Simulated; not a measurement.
Entries from a set of simulations; values are calculated unless marked as measured.

### Mg2ZnS3: relaxing a made-up structure

Symmetry: P-3m1, No. 164, trigonal system. The conventional cell has a = 3.630 Å, b = 3.630 Å, c = 8.872 Å, α = 90.00°, β = 90.00°, γ = 120.00°. Nearest to Zn lie 6 S at 2.53 Å. S has 6 Mg at 2.58 Å nearest. Nearest to S lie 3 Zn at 2.53 Å and 3 Mg at 2.59 Å. Mg has 6 S at 2.58 to 2.59 Å nearest. Farther neighbours and most contacts between anions are not listed.

```yaml
method: DFT, PBEsol, plane-wave PAW, files of the set soft_1, scalar-relativistic, no spin, cell and ions relaxed at zero pressure; PAW set soft_1
program: unnamed code
settings: cutoff 420 eV, 8×8×3 k-mesh, Fermi-Dirac occupations, smearing width 0.05 eV, PAW set soft 1
cost: 1 run, 5.6 s in all on 4 threads of Arm Neoverse V2, shared host (the runs of this entry)
space_group_relaxed: P-3m1
conventional_cell: a = 3.630, b = 3.630, c = 8.872 Å; α = 90.0°, β = 90.0°, γ = 120.0°
volume_per_atom: 16.87 Å³ (guess 17.39)
```

Mg2ZnS3 relaxes to P-3m1 with a = 3.630, b = 3.630 and c = 8.872 Å. The guessed volume was 3 % too large.

[Logs are printed without paths, hosts, clocks, repeated set-up lines and the standing remarks that a program may print on its own settings, such as how far it seeks lower states.]

[Hosts, paths, dates, database ids (printed as entryN), source tags and the programs' standing remarks are cut or masked in the printed files.]
